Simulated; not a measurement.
# Is the response still linear at 0.5 V/Å? 2H-TiCl2 bilayer, 2H (AA')

The dipole of a slab grows in proportion to a weak field along its normal. Does the weak-field slope carry to a strong field?

**Method.** Plane waves with PAW datasets (the program's set soft_2), PBE-D3(BJ); atoms held at their relaxed places, 18 Å of vacuum, dipole correction, cell area 9.07 Å², 18×18 k-points, smearing 0.02585 eV. Without field the slab has a gap of 0.84 eV.

```tsv
run	field (V/Å)	dipole (e·Å)
run 1	−0.10	−0.04687
run 2	0.00	0.00000
run 3	0.10	0.04687
run 4	0.50	?
```

**Question.** What value belongs in the row marked “?”, and how far can the other rows tell?

A least-squares line through the 3 rows shown has slope 0.468700 and intercept 0.000000; no row lies more than 0.00001 e·Å off it. A perfect conductor with that slope would be 180.95 × 0.46870 / 9.07 = 9.35 Å thick. At 0.50 it gives 0.468700 × 0.50 + 0.000000 = 0.23435 e·Å, beyond the rows fitted. Rounding and scatter of the rows alone allow about ±0.00002 e·Å there.

The run itself gives 0.23774 e·Å: a miss of +0.00339 e·Å. That is 1.4 % of the induced dipole, a small departure from the straight line; meanwhile the gap has gone from 0.84 eV to 0.21 eV.

Caveats: Ions are held, so this is the electronic response. Of the series that stay linear within 1 %, this collection keeps about one in seven, and it keeps all that bend.

Wall times in the study that this comes from, which may hold more runs than are used here (TiCl2, 6 atoms), all on 4 threads of Intel Xeon Platinum 8488C (Sapphire Rapids), shared host:

| run | level | k-mesh | cutoff | runs | wall time |
| --- | --- | --- | --- | --- | --- |
| cell relaxation | PBE-D3(BJ) | 12×12×1 | 420 eV | 1 | 35 s |
| SCF, bands and DOS | PBE-D3(BJ) | 18×18×1 | 420 eV | 2 | 16 s each |
| SCF and bands | PBE-D3(BJ) | 18×18×1 | 420 eV | 3 | 9 to 9.6 s each |
| SCF | LDA | 6×6×1 | 420 eV | 2 | 1.5 to 1.6 s each |
| SCF | PBE | 6×6×1 | 420 eV | 2 | 1.6 s each |
| SCF | r2SCAN | 6×6×1 | 500 eV | 2 | 3.7 to 3.8 s each |
| SCF | HSE06 | 6×6×1 | 420 eV | 2 | 23 to 27 s each |

[Logs are printed without paths, hosts, clocks, repeated set-up lines and the standing remarks that a program may print on its own settings, such as how far it seeks lower states.]
